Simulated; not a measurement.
# Scatterers in a Rh chain started as a strip of triangles

Aim: how strongly do single defects scatter electrons in this chain?

Program: an electronic-structure code. Level of theory: DFT PBE, plane waves, PAW; relaxation of a chain's period, in the first sound run; inputs show where later runs differ. Results are calculated unless marked as measured.

**1. The starting structure**

The cell holds 2 atoms: 2 Rh. Its edges and angles: a = 9.000 Å, b = 7.500 Å, c = 2.779 Å, α = 90.0°, β = 90.0°, γ = 90.0°. Vacuum lies along a and b. The structure's axis is c.

**2. Relaxing the period**

Band widths follow the bond lengths, so the chain is relaxed first. The atoms and the third cell vector are free; the box across stays fixed as vacuum. Moments are seeded so that a magnetic state can form if it lies lower. A Fermi-Dirac smearing is set since the result may be a metal. The pressure printed is a third of the stress's trace over the whole box, vacuum included; only the stress along the axis is relaxed.

Contents of input.yaml:

```yaml
crystal:
  lattice:
    - [9.0, 0.0, 0.0]
    - [0.0, 7.5, 0.0]
    - [0.0, 0.0, 2.77894]
  atoms:
    - { symbol: Rh, position: [0.368097778, 0.5, 0.0], spin: 1.0 }
    - { symbol: Rh, position: [0.631902222, 0.5, 0.5], spin: 1.0 }
magnetization:
  spin_polarized: true
kpoints:
  mp_grid: { grid: [1, 1, 29] }
scf:
  occupations: { method: fermi_dirac, width: 0.05 }
hamiltonian:
  xc: pbe
relax:
  cell: { fix: [a, b, alpha, beta, gamma] }
  max_steps: 60
```

Run with:

```console
> dft run input.yaml --threads 4 --pin off --max-ram 8192MiB --backend cpu --events-out ev --progress --plain --runs-dir out
```

Numbers of over 12 decimals in the logs are rounded to 6 here.

Log:

```text
Engine: dft, x86_64-unknown-linux-gnu
Pseudopotentials: kind: paw
Pseudopotential: Rh, paw, valence charge 17, recommended cutoff 420 eV (normal), Rh.paw
Functional definition: PBE
  parameter kappa = 0.804
  parameter beta = 0.066725
  exchange = pbe_x(kappa = kappa, mu = beta*pi^2/3)
  correlation = pbe_c(beta = beta)
Crystal: 2 atoms, lattice volume = 187.578 Å³
Basis set: ecut = 420 eV, 3687 PW (Γ), exchange–correlation on 128×108×40 points (8 copies of the dense FFT grid, shifted against one another)
Bands: 22, of which v1, the nominal top of the filled ones, is band 17 counted from 1 (16 counted from 0)
Symmetry: 8 space group operations
Space group: Pmma (ITA 51), of the structure as read, at distance tolerance 5.7e-5 Å
Magnetic group: BNS 51.289 (UNI 387), of the structure as read, at distance tolerance 5.7e-5 Å
k-points: 15 of 29
Non-local potential: Rh, projectors of the file, l = 0: 3, l = 1: 2, l = 2: 2, l = 3: 1
PAW form: soft (Blöchl's): semilocal exchange-correlation on the pseudo side does not see the compensation charge
PAW one-centre angular grid: Rh, 590 points (default); XC on 64 Gauss nodes
Initial density: superposition of atomic densities (neutral atoms: chi_scale 0, normalization atom)
Starting moments: Σ|m| = 2 μB on 2 of 2 sites
Initial wavefunctions: pseudopotential atomic-orbital guess
Functional: x = pbe(κ = 0.804, μ = 0.219515), c = pbe(β = 0.066725)
SCF iter   1: F=—  HF=-12800.451192 eV  |F-HF|=—  |Δ(HF+E_count)|=         —  Δρ=1.48e-2 (↑1.24e-2 ↓1.48e-2)  dr2=1.98e0  dr2_m=7.79e-2  M=2.380 μB ∫|m|=2.380 μB  β_m=0.30  ethr=3.10e-3  ⟨swp⟩=5.7  Hψ=2874  notcnv=0
Mixer restart at iter 1: flushing history
preconditioner: auto → LDOS  [metal: Δε(μ)=0.007 eV  Ē_g=4.061 eV  σ=0.050 eV  W_gap=0.03  n_scr=20 (ndim 8)  ℏωp=11.5 eV  f_vac=0.625  D(μ)=9.28/eV (n_scr^D=92)]
spin=Collinear: LDOS preconditioning applied to the charge; magnetization (m = ρ↑ − ρ↓) channel mixes plain (no charge-response kernel on spin).
SCF iter   2: F=—  HF=-12800.060807 eV  |F-HF|=—  |Δ(HF+E_count)|=   3.90e-1  Δρ=9.56e-3 (↑8.10e-3 ↓9.56e-3)  dr2=5.00e-1  dr2_m=6.30e-2  M=2.490 μB ∫|m|=2.491 μB  β_m=0.44  ethr=3.10e-3  ⟨swp⟩=2.2  Hψ=1288  notcnv=0
SCF iter   3: F=—  HF=-12800.028641 eV  |F-HF|=—  |Δ(HF+E_count)|=   3.22e-2  Δρ=5.27e-3 (↑5.27e-3 ↓5.02e-3)  dr2=4.25e-2  dr2_m=3.80e-2  M=2.698 μB ∫|m|=2.706 μB  β_m=0.70  ethr=1.47e-3  ⟨swp⟩=2.2  Hψ=1069  notcnv=0
SCF iter   4: F=—  HF=-12800.130244 eV  |F-HF|=—  |Δ(HF+E_count)|=         —  Δρ=5.73e-3 (↑5.73e-3 ↓4.77e-3)  dr2=8.54e-3  dr2_m=4.10e-2  M=3.124 μB ∫|m|=3.152 μB  β_m=0.70  ethr=1.25e-4  ⟨swp⟩=2.2  Hψ=1173  notcnv=0
Mixer restart at iter 4: flushing history
SCF iter   5: F=—  HF=-12800.130339 eV  |F-HF|=—  |Δ(HF+E_count)|=   9.48e-5  Δρ=2.57e-3 (↑2.57e-3 ↓2.17e-3)  dr2=9.10e-4  dr2_m=8.89e-3  M=3.162 μB ∫|m|=3.199 μB  β_m=0.85  ethr=2.51e-5  ⟨swp⟩=2.3  Hψ=1202  notcnv=0
SCF iter   6: F=—  HF=-12800.131645 eV  |F-HF|=—  |Δ(HF+E_count)|=   1.31e-3  Δρ=7.30e-4 (↑5.46e-4 ↓7.30e-4)  dr2=3.26e-4  dr2_m=4.75e-4  M=3.213 μB ∫|m|=3.261 μB  β_m=0.83  ethr=2.68e-6  ⟨swp⟩=2.0  Hψ=1300  notcnv=0
SCF iter   7: F=—  HF=-12800.131704 eV  |F-HF|=—  |Δ(HF+E_count)|=   5.90e-5  Δρ=2.81e-4 (↑6.51e-5 ↓2.81e-4)  dr2=2.41e-5  dr2_m=4.53e-5  M=3.217 μB ∫|m|=3.267 μB  β_m=0.92  ethr=9.59e-7  ⟨swp⟩=2.0  Hψ=1163  notcnv=0
SCF iter   8: F=—  HF=-12800.131744 eV  |F-HF|=—  |Δ(HF+E_count)|=   3.98e-5  Δρ=1.94e-4 (↑7.36e-5 ↓1.94e-4)  dr2=3.09e-5  dr2_m=1.91e-5  M=3.220 μB ∫|m|=3.271 μB  β_m=0.96  ethr=7.10e-8  ⟨swp⟩=2.1  Hψ=1206  notcnv=0
SCF iter   9: F=—  HF=-12800.131761 eV  |F-HF|=—  |Δ(HF+E_count)|=   1.69e-5  Δρ=1.19e-4 (↑2.77e-5 ↓1.19e-4)  dr2=1.00e-5  dr2_m=7.07e-6  M=3.221 μB ∫|m|=3.272 μB  β_m=0.98  ethr=7.10e-8  ⟨swp⟩=2.0  Hψ=1151  notcnv=0
SCF iter  10: F=—  HF=-12800.131775 eV  |F-HF|=—  |Δ(HF+E_count)|=   1.40e-5  Δρ=4.76e-5 (↑4.76e-5 ↓2.87e-5)  dr2=1.10e-5  dr2_m=8.22e-7  M=3.222 μB ∫|m|=3.273 μB  β_m=0.82  ethr=2.95e-8  ⟨swp⟩=2.1  Hψ=1242  notcnv=0
SCF iter  11: F=—  HF=-12800.131772 eV  |F-HF|=—  |Δ(HF+E_count)|=   2.49e-6  Δρ=1.90e-5 (↑8.39e-6 ↓1.90e-5)  dr2=5.28e-7  dr2_m=2.07e-7  M=3.222 μB ∫|m|=3.273 μB  β_m=0.83  ethr=2.95e-8  ⟨swp⟩=2.5  Hψ=1126  notcnv=0
SCF iter  12: F=—  HF=-12800.131772 eV  |F-HF|=—  |Δ(HF+E_count)|=   2.75e-8  Δρ=1.00e-5 (↑3.98e-6 ↓1.00e-5)  dr2=6.29e-8  dr2_m=5.71e-8  M=3.222 μB ∫|m|=3.272 μB  β_m=0.91  ethr=1.55e-9  ⟨swp⟩=2.0  Hψ=1150  notcnv=0
SCF iter  13: F=-12800.131772 eV  HF=-12800.131772 eV  |F-HF|=6.33e-10  |Δ(HF+E_count)|=   9.38e-8  Δρ=2.21e-6 (↑7.75e-7 ↓2.21e-6)  dr2=3.60e-9  dr2_m=1.95e-9  M=3.222 μB ∫|m|=3.272 μB  ethr=1.85e-10  ⟨swp⟩=2.8  Hψ=2333  notcnv=0
SCF 1 converged in 13 iterations: F = -12800.131772 eV  dr2 = 3.60e-9
  greatest PAW one-centre occupation: 1.000 electrons in one spin orbital (limit 2), on the Rh atom at site 1 (counted from 0), in its partial waves of l = 0
relax step   1: F+E_penalty+E_count = -12800.13177216 eV  Δ(F+E_penalty+E_count) = +0.000e0 eV  max|allowed force component| = 1.928e0 eV/Å  Δτ_max = 0.0000 Å  P = -3.265 GPa  Ω = 187.578 Å³  fix = [a, b, alpha, beta, gamma]  reactions: a -4.076, b -0.173 GPa  (13 SCF iters, dr2 threshold 1.00e-7 eV, accepted)
Crystal: 2 atoms, lattice volume = 181.334 Å³
Basis set: ecut = 420 eV, 3583 PW (Γ), exchange–correlation on 128×108×40 points (8 copies of the dense FFT grid, shifted against one another)
Initial density: handed on by an earlier stage of this run
Starting moments: Σ|m| = 2 μB on 2 of 2 sites; this step starts from the density that it was given
Initial wavefunctions: those handed on with the density
iter 1 solved again at ethr=5.13e-4 eV; its pass at ethr=3.10e-3 eV (dr2=1.75e-1 eV) is discarded
SCF iter   1: F=—  HF=-12800.669617 eV  |F-HF|=—  |Δ(HF+E_count)|=         —  Δρ=1.20e-2 (↑1.20e-2 ↓8.78e-3)  dr2=1.79e-1  dr2_m=1.24e-1  M=2.704 μB ∫|m|=2.756 μB  β_m=0.30  ethr=5.13e-4  ⟨swp⟩=1.1  Hψ=3783  notcnv=0
preconditioner: auto → LDOS  [metal: Δε(μ)=0.016 eV  Ē_g=4.640 eV  σ=0.050 eV  W_gap=0.08  n_scr=20 (ndim 8)  ℏωp=11.7 eV  f_vac=0.673  D(μ)=5.17/eV (n_scr^D=30)]
spin=Collinear: LDOS preconditioning applied to the charge; magnetization (m = ρ↑ − ρ↓) channel mixes plain (no charge-response kernel on spin).
SCF iter   2: F=—  HF=-12800.629022 eV  |F-HF|=—  |Δ(HF+E_count)|=   4.06e-2  Δρ=7.46e-3 (↑7.46e-3 ↓6.15e-3)  dr2=4.71e-2  dr2_m=5.77e-2  M=2.729 μB ∫|m|=2.775 μB  β_m=0.51  ethr=5.13e-4  ⟨swp⟩=2.5  Hψ=895  notcnv=0
[...]
SCF iter   7: F=—  HF=-12800.738963 eV  |F-HF|=—  |Δ(HF+E_count)|=   1.09e-6  Δρ=1.30e-5 (↑7.00e-6 ↓1.30e-5)  dr2=1.16e-7  dr2_m=1.01e-7  M=2.861 μB ∫|m|=2.884 μB  β_m=0.95  ethr=3.45e-9  ⟨swp⟩=2.1  Hψ=1147  notcnv=0
iter 8 did not close the SCF: its close was put off for a magnetic moment that had not settled (scf_convergence_deferred on its scf_iter line)
SCF iter   8: F=-12800.738963 eV  HF=-12800.738963 eV  |F-HF|=1.69e-9  |Δ(HF+E_count)|=   1.48e-7  Δρ=5.59e-6 (↑2.48e-6 ↓5.59e-6)  dr2=2.97e-8  dr2_m=1.12e-8  M=2.862 μB ∫|m|=2.884 μB  β_m=0.97  ethr=3.41e-10  ⟨swp⟩=2.6  Hψ=2368  notcnv=0
SCF iter   9: F=-12800.738963 eV  HF=-12800.738963 eV  |F-HF|=1.89e-10  |Δ(HF+E_count)|=   1.19e-8  Δρ=3.89e-7 (↑3.89e-7 ↓3.42e-7)  dr2=1.79e-10  dr2_m=1.13e-10  M=2.862 μB ∫|m|=2.884 μB  ethr=8.74e-11  ⟨swp⟩=1.8  Hψ=1984  notcnv=0
SCF 3 converged in 9 iterations: F = -12800.738963 eV  dr2 = 1.79e-10
relax step   3: F+E_penalty+E_count = -12800.73896268 eV  Δ(F+E_penalty+E_count) = -1.103e-1 eV  max|allowed force component| = 5.017e-1 eV/Å  Δτ_max = 0.0984 Å  P = -0.749 GPa  Ω = 173.324 Å³  energy of the carried Pulay correction = +1.055e-3 eV  fix = [a, b, alpha, beta, gamma]  reactions: a -1.161, b -0.174 GPa  (9 SCF iters, dr2 threshold 2.00e-7 eV, accepted)
[...]
relax step   4: F+E_penalty+E_count = -12800.75359665 eV  Δ(F+E_penalty+E_count) = -1.463e-2 eV  max|allowed force component| = 7.033e-2 eV/Å  Δτ_max = 0.0179 Å  P = -0.126 GPa  Ω = 171.795 Å³  energy of the carried Pulay correction = +1.174e-3 eV  fix = [a, b, alpha, beta, gamma]  reactions: a -0.288, b -0.174 GPa  (8 SCF iters, dr2 threshold 2.00e-7 eV, accepted)
[...]
relax step   5: F+E_penalty+E_count = -12800.75405118 eV  Δ(F+E_penalty+E_count) = -4.545e-4 eV  max|allowed force component| = 2.392e-3 eV/Å  Δτ_max = 0.0047 Å  P = -0.098 GPa  Ω = 172.182 Å³  energy of the carried Pulay correction = +1.143e-3 eV  fix = [a, b, alpha, beta, gamma]  reactions: a -0.152, b -0.173 GPa  (6 SCF iters, dr2 threshold 2.00e-7 eV, accepted)
Basis set: ecut = 420 eV, 3375 PW (Γ), exchange–correlation on 128×108×36 points (8 copies of the dense FFT grid, shifted against one another)
Initial wavefunctions: pseudopotential atomic-orbital guess (no wavefunctions were taken with the density)
iter 1 solved again at ethr=4.82e-7 eV; its pass at ethr=3.10e-3 eV (dr2=1.64e-4 eV) is discarded
SCF iter   1: F=—  HF=-12800.752055 eV  |F-HF|=—  |Δ(HF+E_count)|=         —  Δρ=9.50e-5 (↑9.50e-5 ↓8.53e-5)  dr2=1.46e-5  dr2_m=1.69e-7  M=2.795 μB ∫|m|=2.816 μB  β_m=0.65  ethr=4.82e-7  ⟨swp⟩=3.1  Hψ=4750  notcnv=0
preconditioner: auto → LDOS  [metal: Δε(μ)=0.050 eV  Ē_g=4.746 eV  σ=0.050 eV  W_gap=0.24  n_scr=10 (ndim 8)  ℏωp=12.0 eV  f_vac=0.662  D(μ)=4.55/eV (n_scr^D=26)]
spin=Collinear: LDOS preconditioning applied to the charge; magnetization (m = ρ↑ − ρ↓) channel mixes plain (no charge-response kernel on spin).
SCF iter   2: F=—  HF=-12800.752061 eV  |F-HF|=—  |Δ(HF+E_count)|=   6.72e-6  Δρ=3.12e-5 (↑3.12e-5 ↓3.03e-5)  dr2=8.51e-7  dr2_m=5.22e-7  M=2.797 μB ∫|m|=2.817 μB  β_m=0.51  ethr=4.30e-8  ⟨swp⟩=2.9  Hψ=1249  notcnv=0
SCF iter   3: F=—  HF=-12800.752063 eV  |F-HF|=—  |Δ(HF+E_count)|=   1.29e-6  Δρ=1.80e-5 (↑1.80e-5 ↓1.57e-5)  dr2=2.63e-7  dr2_m=2.03e-7  M=2.797 μB ∫|m|=2.817 μB  β_m=0.75  ethr=2.50e-9  ⟨swp⟩=2.1  Hψ=870  notcnv=0
SCF iter   4: F=—  HF=-12800.752063 eV  |F-HF|=—  |Δ(HF+E_count)|=   6.33e-7  Δρ=7.07e-6 (↑3.03e-6 ↓7.07e-6)  dr2=4.52e-8  dr2_m=2.63e-8  M=2.798 μB ∫|m|=2.818 μB  β_m=0.78  ethr=7.73e-10  ⟨swp⟩=2.3  Hψ=1104  notcnv=0
SCF iter   5: F=—  HF=-12800.752063 eV  |F-HF|=—  |Δ(HF+E_count)|=   1.44e-8  Δρ=2.58e-6 (↑1.80e-6 ↓2.58e-6)  dr2=1.40e-8  dr2_m=4.19e-9  M=2.798 μB ∫|m|=2.818 μB  β_m=0.73  ethr=1.33e-10  ⟨swp⟩=2.2  Hψ=1062  notcnv=0
SCF iter   6: F=—  HF=-12800.752063 eV  |F-HF|=—  |Δ(HF+E_count)|=  4.64e-10  Δρ=1.22e-6 (↑7.90e-7 ↓1.22e-6)  dr2=8.87e-10  dr2_m=1.09e-9  M=2.798 μB ∫|m|=2.818 μB  β_m=0.86  ethr=4.12e-11  ⟨swp⟩=2.0  Hψ=937  notcnv=0
SCF iter   7: F=—  HF=-12800.752063 eV  |F-HF|=—  |Δ(HF+E_count)|=   4.62e-9  Δρ=4.28e-7 (↑2.96e-7 ↓4.28e-7)  dr2=2.71e-10  dr2_m=9.33e-11  M=2.798 μB ∫|m|=2.818 μB  β_m=0.79  ethr=2.61e-12  ⟨swp⟩=2.0  Hψ=1189  notcnv=0
SCF iter   8: F=—  HF=-12800.752063 eV  |F-HF|=—  |Δ(HF+E_count)|=  9.46e-11  Δρ=9.38e-8 (↑3.43e-8 ↓9.38e-8)  dr2=5.46e-12  dr2_m=3.81e-12  M=2.798 μB ∫|m|=2.818 μB  β_m=0.89  ethr=1.00e-12  ⟨swp⟩=2.6  Hψ=1110  notcnv=0
SCF iter   9: F=-12800.752063 eV  HF=-12800.752063 eV  |F-HF|=0.00e0  |Δ(HF+E_count)|=  1.46e-11  Δρ=6.49e-8 (↑3.03e-8 ↓6.49e-8)  dr2=3.78e-12  dr2_m=1.48e-12  M=2.798 μB ∫|m|=2.818 μB  ethr=1.00e-12  ⟨swp⟩=4.7  Hψ=2813  notcnv=0
SCF 6 converged in 9 iterations: F = -12800.752063 eV  dr2 = 3.78e-12
relax step   6: F+E_penalty+E_count = -12800.75206336 eV  Δ(F+E_penalty+E_count) = +1.988e-3 eV  max|allowed force component| = 1.697e-3 eV/Å  Δτ_max = 0.0000 Å  P = -0.090 GPa  Ω = 172.182 Å³  fix = [a, b, alpha, beta, gamma]  reactions: a -0.143, b -0.173 GPa  stress off target by 4.70e-2 GPa on what of the cell is left free  SCF on the basis re-selected at this cell (its energy is not comparable with the rows above)  (9 SCF iters)
basis re-selected at this cell: Δ(F+E_penalty+E_count) = +1.988e-3 eV, ΔP = +0.008 GPa vs the last step (what re-selecting the basis moved, of the pressure what is left beyond the Pulay correction that the steps carried, after the strain that the cell walked since its last selection, with what the two solves' SCF thresholds leave and, on support functions, any second-order correction that the steps lacked; it is no measure of the basis error at this ecutwfc). The dense FFT grid was sized anew with the basis: this SCF ran on 64×54×18 points, the steps before it on 64×54×20, so part of this shift can come from that change (see relax.cell in the input reference). [rest of the remark cut]
SCF converged after 9 iterations
Magnetization: 2.7979 μB (18.3989 up, 15.6011 down)
Absolute magnetization: 2.8180 μB (∫|ρ↑−ρ↓|, with the PAW one-centre terms)
Spin contamination: 0.0077 ħ² per cell (⟨S²⟩ above its minimum at these occupations)
Per-site moments (μB) at R_I (Å): [(1.169971, 1.024632), (1.169971, 1.024632)]
Free energy (F): -12800.752063 eV
Harris-Foulkes:  -12800.752063 eV  (|F-HF|=0.00e0)
Internal energy: -12800.712894 eV  (E = F + TS)
E sigma→0 (E₀):  -12800.732479 eV
Entropy (-TS):   -0.039170 eV (-19.585 meV/atom)
Fermi energy:    -0.307262 eV
--- Per-component energies (eV) ---
  E_band       = -907.978539
  E_kinetic    = 1144.157329
  E_local      = -11654.356905  (includes V_loc(G=0)·N_el)
  E_nonlocal   = 719.944365
  E_hartree    = 4989.871080
  E_xc         = -437.698930
  E_vxc        = -548.469234  (∫ρ·V_xc dr)
  E_paw        = -7178.245608  (= ΣΔE_a)
  E_vpaw       = -548.997952  (= ΣTr[D̂ρ^β])
  E_aug_tail   = 0.001799  (compensation charges beyond the density's cutoff)
  E_ewald      = -384.386024
  E_smearing   = -0.039170  (= −TS)
  E_closure    = -0.000000  (closes the sum)
  Σ components = -12800.752063   (vs F -12800.752063, Δ=0.00e0)
--- Forces (eV/Å), atoms counted from 1 ---
  atom   1  Rh     0.00169702     0.00000000     0.00000000
  atom   2  Rh    -0.00169702     0.00000000     0.00000000
  max |Σ_I F_I| component: 2.17e-19 eV/Å
--- Stress (GPa, compression-positive) ---
       -0.142715       0.000000       0.000000
        0.000000      -0.172804       0.000000
        0.000000       0.000000       0.046990
  P = ⅓ Tr σ = -0.0895 GPa (-0.895 kbar)
--- Relaxed structure (5 steps of the walk, 5 accepted, 1 SCFs on fresh bases) ---
  F+E_penalty+E_count = -12800.75206336 eV   max|allowed force component| = 1.697e-3 eV/Å   (the final SCF, on the basis selected at the relaxed cell)
  cell:  # Å, volume = 172.1824 Å³
    - [9.0, 0.0, 0.0]
    - [0.0, 7.5, 0.0]
    - [0.0, 0.0, 2.550851]
  atoms:
    - { symbol: Rh, position: [0.381583, 0.5, 0.0] }
    - { symbol: Rh, position: [0.618417, 0.5, 0.5] }
```

Wall time 8.1 s (4 threads of Intel Xeon 6975P-C (Granite Rapids), shared host); peak memory 0.58 GiB; 26 s of CPU time.

Step by step:

| step | energy less that of the first step (eV) | largest force component (eV/Å) | pressure (GPa) | volume (Å³) |
| --- | --- | --- | --- | --- |
| 1 | 0.0000 | 1.9279 | -3.26 | 187.58 |
| 2 | -0.4969 | 1.0575 | 0.11 | 181.33 |
| 3 | -0.6072 | 0.5017 | -0.75 | 173.32 |
| 4 | -0.6218 | 0.0703 | -0.13 | 171.79 |
| 5 | -0.6223 | 0.0024 | -0.10 | 172.18 |
| 6* | -0.6203 | 0.0017 | -0.09 | 172.18 |

Relaxation steps marked * repeat the geometry before them on a plane-wave basis chosen anew for their cell, so energy and pressure can jump there.

The run keeps the 8 symmetry operations that it works with, so distortions that break them were not tested.

| cell as run | before | after | change |
| --- | --- | --- | --- |
| c (Å) | 2.779 | 2.551 | -8.2 % |

The atoms that moved most (Å, along periodic axes as changes of fractional coordinates times the final cell, across vacuum about the mean position):

```
atom      dx     dy     dz  length
 Rh1   0.121  0.000  0.000   0.121
 Rh2  -0.121  0.000  0.000   0.121
```

Final coordinates:

```xyz
2
Lattice="9.0000 0.0000 0.0000 0.0000 7.5000 0.0000 0.0000 0.0000 2.5509" Properties=species:S:1:pos:R:3
Rh    3.4342    3.7500    0.0000
Rh    5.5658    3.7500    1.2754
```

Numbers from this step:

* energy at zero smearing: -12800.7325 eV
* total moment: 2.798 μB
* absolute moment: 2.818 μB
* cell length along the wire: 2.551 Å

Site moment by atom:

| atom | site moment (μB) |
| --- | --- |
| Rh1 | 1.17 |
| Rh2 | 1.17 |

The cell's length comes to 2.551 Å with an absolute moment of 2.82 μB a cell.

[end of part 1 of 4]

[Logs are printed without paths, hosts, clocks, repeated set-up lines and the standing remarks that a program may print on its own settings, such as how far it seeks lower states.]

[Hosts, paths, dates, database ids (printed as entryN), source tags and the programs' standing remarks are cut or masked in the printed files.]
